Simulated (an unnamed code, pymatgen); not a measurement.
# What does BaCuSCl look like in a diffractometer?

```cif
data_sample
_cell_length_a 4.54194
_cell_length_b 4.54194
_cell_length_c 9.23264
_cell_angle_alpha 90.0000
_cell_angle_beta 90.0000
_cell_angle_gamma 90.0000
_space_group_name_H-M_alt 'P4/nmm'
_space_group_IT_number 129
loop_
_space_group_symop_operation_xyz
  'x,y,z'
  '-y+1/2,x+1/2,z'
  '-x,-y,z'
  'y+1/2,-x+1/2,z'
  'x+1/2,-y+1/2,-z'
  '-y,-x,-z'
  '-x+1/2,y+1/2,-z'
  'y,x,-z'
  '-x+1/2,-y+1/2,-z'
  'y,-x,-z'
  'x+1/2,y+1/2,-z'
  '-y,x,-z'
  '-x,y,z'
  'y+1/2,x+1/2,z'
  'x,-y,z'
  '-y+1/2,-x+1/2,z'
loop_
_atom_site_label
_atom_site_type_symbol
_atom_site_fract_x
_atom_site_fract_y
_atom_site_fract_z
_atom_site_occupancy
  Ba1 Ba 0.500000 0.000000 0.21989 1
  Cu1 Cu 0.000000 0.000000 0.500000 1
  Cl1 Cl 0.000000 0.000000 0.000000 1
  S1 S 0.500000 0.000000 0.61144 1
```

The structure is made up (other elements in a known structure type) and was relaxed with DFT (PBE) in that symmetry; it need not be stable.

Give the powder pattern for neutrons of λ = 2.52 Å, 2θ from 10° to 90° (lines of intensity 0.5 or more; isotropic B of 0.97 Å² (Ba), 1.33 Å² (Cu), 1.62 Å² (Cl) and 1.07 Å² (S)).

```
2θ (°)   d (Å)      I  hkl
31.679  4.6163   27.4  002
36.018  4.0755    5.1  101
45.806  3.2376    7.2  102
46.198  3.2116   13.6  110
49.087  3.0334    2.6  111
57.100  2.6364  100.0  112
59.280  2.5478    9.4  103
66.171  2.3082   14.0  004
67.398  2.2710   52.2  200
69.089  2.2220    1.5  113
75.517  2.0577    0.9  104
76.389  2.0377   22.2  202
78.863  1.9838    2.7  211
84.481  1.8743   30.5  114
85.330  1.8592    5.3  212
86.057  1.8465    2.1  005
```

The strongest lines are 112 at 57.10°, 200 at 67.40° and 114 at 84.48°. Calculated with pymatgen: kinematic powder neutron diffraction, constant wavelength, bound coherent scattering lengths of natural elements, Lorentz factor 1/(sin² θ cos θ), nuclear scattering alone.

Intensity goes as |F|² × multiplicity × Lorentz factor, with F = Σ b exp(−B s²) × Σ exp 2πi(hx + ky + lz) over the elements, s = sin θ/λ (b in fm):

| hkl | s (Å⁻¹) | Ba: b·T × phase sum | Cu: b·T × phase sum | Cl: b·T × phase sum | S: b·T × phase sum | abs F | m | L | I |
| --- | --- | --- | --- | --- | --- | --- | --- | --- | --- |
| 112 | 0.190 | 4.90 × (1.86) | 7.36 × (2.00) | 9.03 × (2.00) | 2.74 × (-0.34) | 41.0 | 8 | 5.0 | 100.0 |
| 102 | 0.154 | 4.95 × (0.00-0.74i) | 7.48 × (0.00) | 9.21 × (0.00) | 2.78 × (0.00-1.97i) | 9.1 | 8 | 7.2 | 7.1 |
| 101 | 0.123 | 5.00 × (0.00-1.96i) | 7.57 × (0.00) | 9.35 × (0.00) | 2.80 × (0.00+1.29i) | 6.2 | 8 | 11.0 | 5.1 |

For 112, |F| is 85 % of what all atoms in phase would give; for 101 it is 13 %.

Run times and hardware (BaCuSCl), all on 4 threads of Arm Neoverse V1, shared host:

| program | run | level | atoms | k-mesh | cutoff | wall time |
| --- | --- | --- | --- | --- | --- | --- |
| pymatgen | neutron powder pattern | – | – | – | – | 1.4 s |
| unnamed code | cell relaxation | PBE, spin-polarised | 8 | 6×6×3 | 420 eV | 56 s |

[Logs are printed without paths, hosts, clocks, repeated set-up lines and the standing remarks that a program may print on its own settings, such as how far it seeks lower states.]

[A formula made up here can match a known compound.]
